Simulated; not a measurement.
# Cooling Bi6.2O65.6Te28.1 (96 atoms) from the melt by DFT dynamics, part 4 of 5

Wanted: the structure of Bi6.2O65.6Te28.1 (96 atoms) in the melt and after a fast quench.

Kohn-Sham DFT, PBE+D3(BJ), PAW (set soft_2), plane waves.

The cell: 6 Bi, 63 O and 27 Te. Only the Γ point is sampled, in a cell whose shortest periodic width is 12 Å. No spin–orbit coupling is included.

So far, density (g/cm³): step 5 (local order late in the run) 5.85; step 8 (structure statistics late in the run) 5.85.

### Step 10. Structure statistics after relaxation

Density 5.91 g/cm³, 16.72 Å³ an atom.

g(r), total and by pair (bins of 0.2 Å):

| r (Å) | total | O-O | O-Te | O-Bi | Te-Te | Te-Bi | Bi-Bi |
| --- | --- | --- | --- | --- | --- | --- | --- |
| 1.40 | 0.06 | 0.15 | 0.00 | 0.00 | 0.00 | 0.00 | 0.00 |
| 1.60 | 0.00 | 0.00 | 0.00 | 0.00 | 0.00 | 0.00 | 0.00 |
| 1.80 | 0.71 | 0.00 | 1.94 | 0.00 | 0.00 | 0.00 | 0.00 |
| 2.00 | 2.08 | 0.00 | 5.65 | 0.00 | 0.00 | 0.00 | 0.00 |
| 2.20 | 0.74 | 0.00 | 1.18 | 3.70 | 0.00 | 0.00 | 0.00 |
| 2.40 | 0.51 | 0.00 | 0.53 | 3.86 | 0.00 | 0.00 | 0.00 |
| 2.60 | 1.05 | 1.43 | 0.77 | 1.80 | 0.00 | 0.00 | 0.00 |
| 2.80 | 1.46 | 2.62 | 0.66 | 1.06 | 0.00 | 0.00 | 0.00 |
| 3.00 | 1.24 | 2.24 | 0.59 | 0.76 | 0.00 | 0.00 | 0.00 |
| 3.20 | 0.74 | 0.91 | 0.63 | 0.48 | 0.84 | 0.38 | 0.00 |
| 3.40 | 0.87 | 1.00 | 0.72 | 0.14 | 1.64 | 1.00 | 0.00 |
| 3.60 | 0.85 | 0.85 | 0.49 | 0.52 | 1.48 | 3.92 | 0.00 |
| 3.80 | 0.82 | 0.54 | 0.65 | 0.71 | 2.67 | 2.19 | 0.00 |
| 4.00 | 0.99 | 0.70 | 1.05 | 1.07 | 1.77 | 1.98 | 0.00 |
| 4.20 | 1.00 | 0.82 | 1.09 | 0.86 | 1.40 | 1.57 | 3.88 |
| 4.40 | 1.01 | 0.93 | 1.15 | 0.97 | 0.92 | 0.60 | 3.79 |
| 4.60 | 1.15 | 0.99 | 1.42 | 1.12 | 0.91 | 0.56 | 3.39 |
| 4.80 | 1.21 | 1.15 | 1.34 | 1.39 | 1.21 | 0.53 | 0.00 |
| 5.00 | 0.94 | 1.02 | 0.92 | 1.29 | 0.49 | 0.63 | 0.00 |
| 5.20 | 1.15 | 1.40 | 1.05 | 0.50 | 0.97 | 1.03 | 1.30 |
| 5.40 | 0.91 | 0.97 | 0.91 | 1.16 | 0.36 | 0.82 | 0.00 |
| 5.60 | 1.03 | 1.01 | 1.08 | 1.30 | 0.95 | 0.37 | 1.12 |

Bonds by pair of elements; cutoffs follow the first minimum of g(r), held within bounds set by covalent radii, and pairs that aren't listed don't count as bonded:

| pair A-B | cutoff (Å) | bonds | mean length (Å) | spread (Å) | shortest (Å) | B about A | A about B |
| --- | --- | --- | --- | --- | --- | --- | --- |
| O-O | 1.49 | 1 | 1.47 | 0 | 1.47 | 0.032 | 0.032 |
| O-Te | 2.48 | 100 | 2.02 | 0.15 | 1.84 | 1.59 | 3.70 |
| O-Bi | 2.73 | 31 | 2.37 | 0.131 | 2.19 | 0.492 | 5.17 |

The cutoff for O-Bi falls short of the minimum of g(r), so counts run low and odd coordinations can be artefacts.

How many atoms have how many bonded neighbours:

| element | mean | 1 | 2 | 3 | 4 | 5 | 6 |
| --- | --- | --- | --- | --- | --- | --- | --- |
| Bi | 5.17 | 0 | 0 | 0 | 1 | 3 | 2 |
| O | 2.11 | 6 | 44 | 13 | 0 | 0 | 0 |
| Te | 3.70 | 0 | 1 | 7 | 18 | 1 | 0 |

Bond angles (no mean is given where the spread exceeds 20°):

| angle | count | mean (°) | spread (°) |
| --- | --- | --- | --- |
| O-Te-O | 140 | - | - |
| O-Bi-O | 66 | - | - |
| Te-O-Te | 40 | 122 | 14.3 |
| Bi-O-Te | 38 | 116 | 15.5 |
| Bi-O-Bi | 3 | 135 | 6.4 |

Bond length by coordination (bonds to H left out):

| element | coordination | atoms | mean bond length (Å) |
| --- | --- | --- | --- |
| Bi | 4 | 1 | 2.28 |
| Bi | 5 | 3 | 2.36 |
| Bi | 6 | 2 | 2.42 |
| O | 1 | 6 | 1.86 |
| O | 2 | 44 | 2.05 |
| O | 3 | 13 | 2.24 |
| Te | 2 | 1 | 1.97 |
| Te | 3 | 7 | 1.94 |
| Te | 4 | 18 | 2.04 |
| Te | 5 | 1 | 2.10 |

Rings of the network by King's shortest-path rule, up to 12 atoms, one path for each pair of neighbours; H, halogens, alkali and alkaline-earth atoms are left out, and the last column divides by all other atoms, bonded or not:

| ring size (atoms) | rings | per network atom |
| --- | --- | --- |
| 4 | 11 | 0.115 |
| 6 | 11 | 0.115 |
| 8 | 13 | 0.135 |
| 10 | 15 | 0.156 |
| 11 | 2 | 0.021 |
| 12 | 15 | 0.156 |

For some of the pairs, g(r) has its first main peak near 2.8 Å (O-O), 1.9 Å (O-Te), 2.3 Å (O-Bi) and 3.6 Å (Te-Bi). 1 O–O bond of about 1.47 Å is present, a peroxide length; random starts, short melts and fast quenches favour such defects. Rings of 10 and 12 atoms are the most common (22 % each of those counted); sizes run from 4 to 12, where the search stops.

### Step 11. Single point of the relaxed cell

The electronic structure is read at the final geometry, in a run of its own.

Input file input.yaml:

```yaml
crystal:
  lattice:
    - [11.65204, -0.16465, 0.0739]
    - [-0.16465, 11.87946, 0.09378]
    - [0.0739, 0.09378, 11.5972]
  atoms:
    - { symbol: Bi, position: [0.62294, 0.75766, 0.85562] }
    - { symbol: Bi, position: [0.05619, 0.66182, 0.38665] }
    - { symbol: Bi, position: [0.42061, 0.3209, 0.08986] }
    - { symbol: Bi, position: [0.2411, 0.63032, 0.06962] }
    [... 86 atom lines left out ...]
    - { symbol: Te, position: [0.65507, 0.45751, 0.2976] }
    - { symbol: Te, position: [0.07933, 0.42648, 0.58368] }
    - { symbol: Te, position: [0.51262, 0.75118, 0.56698] }
    - { symbol: Te, position: [0.74058, 0.26639, 0.55754] }
    - { symbol: Te, position: [0.94102, 0.66222, 0.80158] }
    - { symbol: Te, position: [0.48853, 0.16217, 0.87583] }
kpoints:
  mp_grid: { grid: [1, 1, 1] }
hamiltonian:
  xc: pbe
  dispersion: d3bj
scf:
  occupations: { method: fermi_dirac, width: 0.05 }
output:
  forces: true
  stress: true
  populations: true
  dos:
    method: { smearing: { sigma: 0.15 } }
    de: 0.1
    projected: { site_lists: { Bi: [Bi], O: [O], Te: [Te] } }
  eigenvalues: true
  write_density: true
  write_potential: true
  volumetric_format: npy
  elf: true
```

Command:

```sh
$ dft run input.yaml --threads 32 --pin off --max-ram 92160MiB --backend cuda --events-out ev --progress --plain --runs-dir out --max-vram 78GiB
```

Numbers of over 12 decimals in the logs are rounded to 6 here.

The program printed:

```text
[...]
GPU FFT provider: cuFFT
GPU libraries: cuBLAS 13.8.1, cuFFT 12.4.0, cuSOLVER 12.3.2
[...]
Crystal: 96 atoms, lattice volume = 1604.800 Å³
Basis set: ecut = 420 eV, 31383 PW (Γ), exchange–correlation on 160×160×160 points (8 copies of the dense FFT grid, shifted against one another)
Bands: 546, of which v1, the nominal top of the filled ones, is band 450 counted from 1 (449 counted from 0)
Symmetry: 1 space group operations
[...]
k-points: 1
[...]
GPU buffer pool allocated for 512000 grid points (all kernels)
[...]
SCF iter   1: F=—  HF=-298539.622490 eV  |F-HF|=—  |Δ(HF+E_count)|=         —  Δρ=4.76e-3  dr2=6.55e-1  ethr=1.77e-3  ⟨swp⟩=6.0  Hψ=2196  notcnv=0  defer=1
[...]
SCF iter  11: F=-298539.512836 eV  HF=-298539.512836 eV  |F-HF|=5.47e-8  |Δ(HF+E_count)|=   1.51e-7  Δρ=1.84e-6  dr2=5.61e-8  ethr=1.11e-11  ⟨swp⟩=15.0  Hψ=4626  notcnv=0
SCF 1 converged in 11 iterations: F = -298539.512836 eV  dr2 = 5.61e-8
[...]
SCF converged after 11 iterations
Free energy (F): -298539.512836 eV
[...]
Internal energy: -298539.512833 eV  (E = F + TS)
E sigma→0 (E₀):  -298539.512835 eV
Entropy (-TS):   -0.000003 eV (-0.000 meV/atom)
Fermi energy:    8.650277 eV
[...]
--- Forces (eV/Å), atoms counted from 1 ---
[... 96 lines of forces left out ...]
  max |Σ_I F_I| component: 4.13e-5 eV/Å
--- Stress (GPa, compression-positive) ---
       -0.020887      -0.000576      -0.000899
       -0.000576       0.009707       0.001465
       -0.000899       0.001465       0.009403
  P = ⅓ Tr σ = -0.0006 GPa (-0.006 kbar)
--- Band table (eV) ---
[... left out ...]
--- Löwdin populations: 96 sites ---
  site symbol       q [e]
[... 96 lines, one an atom, left out ...]
  spilling = 0.007217 (of n_electrons = 900.000000)
```

The job ended after 4.7 s (1 × NVIDIA GB200 with 32 threads of Arm Neoverse V2, shared host; peak memory 1.2 GiB).

That memory is the host's; the program planned up to 5 GiB on the GPU.

The run gave:

```
free energy                                      : -298539.5128 eV
free energy per atom                             : -3109.7866 eV/atom
SCF cycles                                       : 11
pressure                                         : -0.0005925 GPa
r.m.s. force component                           : 0.00939 eV/Å
longest force                                    : 0.04466 eV/Å
Fermi energy                                     : 8.65 eV
gap (highest filled to lowest empty level) : 1.386 eV
spilling of the projection                       : 0.007217
```

Löwdin charges by element (they lack the spilled electrons, 0.068 e an atom on average):

| element | coordination | atoms | mean charge (e) | spread | least | most |
| --- | --- | --- | --- | --- | --- | --- |
| Bi | all | 6 | 1.47 | 0.0217 | 1.45 | 1.51 |
| O | all | 63 | -0.826 | 0.0704 | -0.891 | -0.441 |
| Te | all | 27 | 1.84 | 0.147 | 1.14 | 1.94 |

Density of states as counts of states in windows of 1 eV (from the Fermi level), total and some projections:

| from (eV) | to (eV) | total | O p | Te p | Bi p |
| --- | --- | --- | --- | --- | --- |
| -10 | -9 | 3.9 | 0.6 | 0.3 | 0.0 |
| -9 | -8 | 4.9 | 2.9 | 1.6 | 0.0 |
| -8 | -7 | 37.3 | 23.0 | 11.2 | 0.8 |
| -7 | -6 | 51.4 | 33.3 | 12.5 | 2.0 |
| -6 | -5 | 47.3 | 32.6 | 9.5 | 1.4 |
| -5 | -4 | 58.4 | 47.1 | 5.7 | 1.8 |
| -4 | -3 | 92.7 | 83.8 | 3.6 | 0.9 |
| -3 | -2 | 75.6 | 63.9 | 4.2 | 0.5 |
| -2 | -1 | 8.6 | 6.8 | 0.7 | 0.1 |
| -1 | 0 | 2.0 | 0.8 | 1.0 | 0.0 |
| 0 | 1 | 5.5 | 1.2 | 2.8 | 0.7 |
| 1 | 2 | 34.4 | 7.5 | 17.3 | 4.3 |
| 2 | 3 | 46.9 | 11.6 | 22.8 | 6.0 |
| 3 | 4 | 45.3 | 12.8 | 20.2 | 6.3 |

Between -26 and -10 eV lie 248 more states.

The stored curve holds about 630 of the 900 electrons; the rest, give or take the few that broadening carries across the Fermi level, lie in deeper levels below its range.

Not all projections were asked for or kept, so they needn't add up to the total.

The levels nearest the highest filled one (over half full), pooled over k-points and spins:

| level less the highest filled one (eV) | occupation |
| --- | --- |
| -1.32 | 2 |
| -1.25 | 2 |
| -1.09 | 2 |
| -1.06 | 2 |
| -0.741 | 2 |
| 0 | 2 |
| 1.39 | 0 |
| 1.61 | 0 |
| 1.65 | 0 |
| 1.87 | 0 |
| 1.92 | 0 |
| 1.98 | 0 |

Mean Löwdin charges: Bi +1.47, O -0.83, Te +1.84 e (they miss 0.72 % of the electrons, so they add up to more than the cell's charge). The largest share in the top eV of filled states is O p (67 % of the projected weight), and in the lowest eV of empty states Te p (53 % of the projected weight).

Local excerpt of 10 atoms (numbers count through the whole input) about Bi4, one of the 6 Bi atoms; x, y, z are measured from there.

| atom | x | y | z | distance (Å) | bonds | Löwdin charge (e) |
| --- | --- | --- | --- | --- | --- | --- |
| Bi4 | 0.00 | 0.00 | 0.00 | 0.00 | 4 | 1.45 |
| O14 | 0.13 | 1.34 | -1.72 | 2.19 | 2 | -0.83 |
| O8 | 0.30 | -1.83 | -1.19 | 2.20 | 2 | -0.78 |
| O27 | 2.22 | 0.06 | 0.05 | 2.22 | 2 | -0.83 |
| O30 | -2.19 | -0.75 | -0.99 | 2.52 | 3 | -0.84 |
| O54 | -0.15 | 0.03 | 2.76 | 2.76 | 2 | -0.82 |
| O38 | -2.55 | 0.55 | 1.34 | 2.94 | 2 | -0.83 |
| Te88 | -1.33 | -2.57 | -1.88 | 3.45 | 4 | 1.89 |
| O58 | -2.39 | -2.22 | 1.24 | 3.49 | 2 | -0.82 |
| Te78 | -3.49 | -0.88 | 0.50 | 3.63 | 4 | 1.87 |

The column of bonds counts only the pairs O-O within 1.49 Å, O-Te within 2.48 Å, O-Bi within 2.73 Å; other neighbours, such as metal atoms beside each other in a compound, aren't counted, and periodic images can show an atom twice.

### Step 12. Functional HSE06+D3(BJ)

HSE06 mixes in a quarter of exact exchange at short range, which counters self-interaction, at a higher cost. Besides, the parameters of the dispersion term change with the functional.

This step: Kohn-Sham DFT, HSE06+D3(BJ), PAW (set soft_2), plane waves.

input.yaml: that of step 11 with these lines changed.

```diff
@@ -10,3 +10,3 @@
 hamiltonian:
-  xc: pbe
+  xc: hse06
   dispersion: d3bj
@@ -23,5 +23 @@
   eigenvalues: true
-  write_density: true
-  write_potential: true
-  volumetric_format: npy
-  elf: true
```

The program printed:

```text
[...]
Warning: output.stress: scf.exx.energy_threshold = 1e-6 eV is looser than the 1.6e-7 eV advised for a stress under a hybrid functional (1e-8 eV for each atom of the cell: 96, of which 16 are counted). Every SCF of the exchange loop can meet its threshold on dr2 while the loop round them stops early: [...]
exact exchange: scf.exx.singularity resolves to wigner_seitz, which cuts the screened interaction at the faces of the exchange supercell's Wigner-Seitz cell, so that each pair interacts once, at the shortest of its separations (the periodic images that this leaves out come, [...]
[...]
Crystal: 96 atoms, lattice volume = 1604.800 Å³
Basis set: ecut = 420 eV, 31383 PW (Γ), exchange–correlation on 160×160×160 points (8 copies of the dense FFT grid, shifted against one another)
Bands: 546, of which v1, the nominal top of the filled ones, is band 450 counted from 1 (449 counted from 0)
Symmetry: 1 space group operations
[...]
k-points: 1
[...]
SCF iter   1: F=—  HF=-298542.997426 eV  |F-HF|=—  |Δ(HF+E_count)|=         —  Δρ=4.68e-3  dr2=6.43e-1  ethr=1.77e-3  ⟨swp⟩=6.0  Hψ=2292  notcnv=0
[...]
SCF iter   2: F=—  HF=-298543.073643 eV  |F-HF|=—  |Δ(HF+E_count)|=   7.62e-2  Δρ=6.01e-3  dr2=9.88e-1  ethr=7.14e-5  ⟨swp⟩=16.0  Hψ=1619  notcnv=0
[...]
SCF iter   7: F=-298542.909258 eV  HF=-298542.909250 eV  |F-HF|=7.08e-6  |Δ(HF+E_count)|=   1.43e-4  Δρ=9.73e-5  dr2=1.13e-4  ethr=4.44e-8  ⟨swp⟩=3.0  Hψ=1146  notcnv=0
SCF 1 stopped early in 7 iterations: F = -298542.909258 eV  dr2 = 1.13e-4
[...]
Exchange kernel: α = 0.2500, screened, ω = 0.2079 Å⁻¹, Wigner–Seitz truncation, v(0) = 971.1758 eV·Å³, q-mesh 1×1×1, nearest image of the exchange supercell L = 11.60 Å, pair-density grid 60×60×60, without the augmentation charges, whose exchange is taken in its separable form (sized by the pseudopotential files, [...]
Frozen-core exchange: fock
SCF iter   1: F=—  HF=-298658.106256 eV  |F-HF|=—  |Δ(HF+E_count)|=         —  Δρ=9.26e-3  dr2=1.59e0  ethr=1.25e-7  ⟨swp⟩=19.0  Hψ=3811  notcnv=0  reapply=1
[...]
SCF iter   2: F=—  HF=-298657.721669 eV  |F-HF|=—  |Δ(HF+E_count)|=   3.85e-1  Δρ=7.16e-3  dr2=6.08e-1  ethr=1.25e-7  ⟨swp⟩=6.0  Hψ=2410  notcnv=0
[...]
SCF iter   9: F=-298657.985076 eV  HF=-298657.985087 eV  |F-HF|=1.13e-5  |Δ(HF+E_count)|=   1.55e-5  Δρ=3.30e-5  dr2=1.02e-4  ethr=1.07e-8  ⟨swp⟩=4.0  Hψ=1248  notcnv=0
SCF 2 stopped early in 9 iterations: F = -298657.985076 eV  dr2 = 1.02e-4
  Residual-converged pass: ⟨swp⟩=4.0  Hψ=1744  notcnv=0  max |occ|·‖R‖ = 3.7e-6 eV (tolerance 6.7e-6 eV)  dr2=1.02e-4  dr2_onsite=1.18e-6  max |Δocc| = 2.8e-16
hybrid outer 1: dexx = +4.529e-1 eV, tail = 1.98e-3 eV
[...]
Frozen-core exchange: fock
SCF iter   1: F=—  HF=-298657.975427 eV  |F-HF|=—  |Δ(HF+E_count)|=         —  Δρ=1.09e-4  dr2=2.12e-4  ethr=1.10e-6  ⟨swp⟩=9.0  Hψ=1183  notcnv=0
[...]
SCF iter   8: F=-298657.975441 eV  HF=-298657.975441 eV  |F-HF|=4.42e-9  |Δ(HF+E_count)|=   9.72e-9  Δρ=5.53e-7  dr2=5.69e-9  ethr=4.16e-12 (applied; sched 2.84e-12)  ⟨swp⟩=6.0  Hψ=1110  notcnv=0  defer=2
SCF 3 converged in 8 iterations: F = -298657.975441 eV  dr2 = 5.69e-9
[...]
hybrid outer 2: dexx = +3.730e-5 eV, tail = 4.05e-7 eV, Δε = 4.67e-3 eV (about 1.04e-4 eV left of the loop's levels), ΔF = 2.09e-2 eV/Å (tail 2.12e-3)
[...]
Frozen-core exchange: fock
SCF iter   1: F=—  HF=-298657.975441 eV  |F-HF|=—  |Δ(HF+E_count)|=         —  Δρ=1.55e-6  dr2=1.90e-8  ethr=2.25e-10  ⟨swp⟩=17.0  Hψ=1998  notcnv=0  reapply=1
[...]
SCF iter   2: F=-298657.975441 eV  HF=-298657.975441 eV  |F-HF|=4.66e-9  |Δ(HF+E_count)|=   2.27e-9  Δρ=6.20e-7  dr2=7.52e-9  ethr=1.02e-11 (applied; sched 1.90e-12)  ⟨swp⟩=3.0  Hψ=1355  notcnv=0
SCF 4 converged in 2 iterations: F = -298657.975441 eV  dr2 = 7.52e-9
[...]
hybrid SCF converged: 3 outer / 19 inner (+7 warm-up), last move |dexx| = 8.76e-9 eV, tail = 1.58e-8 eV
Stability not checked: this state was not tested for a lower state beside it, because the functional holds exact exchange (a hybrid, or Hartree-Fock), whose exchange loop this test does not read (fock_operator; see scf.lower_state_search)
Free energy (F): -298657.975441 eV
Frozen-core exchange: fock
[...]
Internal energy: -298657.975441 eV  (E = F + TS)
E sigma→0 (E₀):  -298657.975441 eV
Fermi energy:    8.494729 eV
[...]
Σ components = -298657.975441   (vs F -298657.975441, Δ=-5.82e-11)
--- Forces (eV/Å), atoms counted from 1 ---
[... 96 lines of forces left out ...]
  max |Σ_I F_I| component: 7.18e-5 eV/Å
--- Stress (GPa, compression-positive) ---
       -6.260013       0.137954      -0.074728
        0.137954      -6.305518       0.048467
       -0.074728       0.048466      -6.490592
  P = ⅓ Tr σ = -6.3520 GPa (-63.520 kbar)
--- Band table (eV) ---
[... left out ...]
--- Löwdin populations: 96 sites ---
  site symbol       q [e]
[... 96 lines, one an atom, left out ...]
  spilling = 0.007511 (of n_electrons = 900.000000)
```

Wall time 44 s (1 × NVIDIA GB200 with 32 threads); peak memory 6.9 GiB.

That memory is the host's.

The program notes that the exchange threshold is loose for the stress.

Geometry and reference: those of the single point of the relaxed cell.

Forces differ from those of the single point of the relaxed cell by 543 meV/Å r.m.s.; the pressure by -6.4 GPa and the gap by +0.80 eV. It took 44 s and 26 cycles; the reference's time can't be set against it, since the two runs asked for unlike analyses.

Numbers from this run:

| Quantity | Value |
| --- | --- |
| free energy | -298657.9754 eV |
| free energy per atom | -3111.0206 eV/atom |
| SCF cycles | 26 |
| pressure | -6.352 GPa |
| r.m.s. force component | 0.5423 eV/Å |
| longest force | 1.447 eV/Å |
| Fermi energy | 8.495 eV |
| gap (highest filled to lowest empty level) | 2.183 eV |
| spilling of the projection | 0.007511 |

[end of part 4 of 5]

[Logs are printed without paths, hosts, clocks, repeated set-up lines and the standing remarks that a program may print on its own settings, such as how far it seeks lower states.]

[Hosts, paths, dates, database ids (printed as entryN), source tags and the programs' standing remarks are cut or masked in the printed files.]
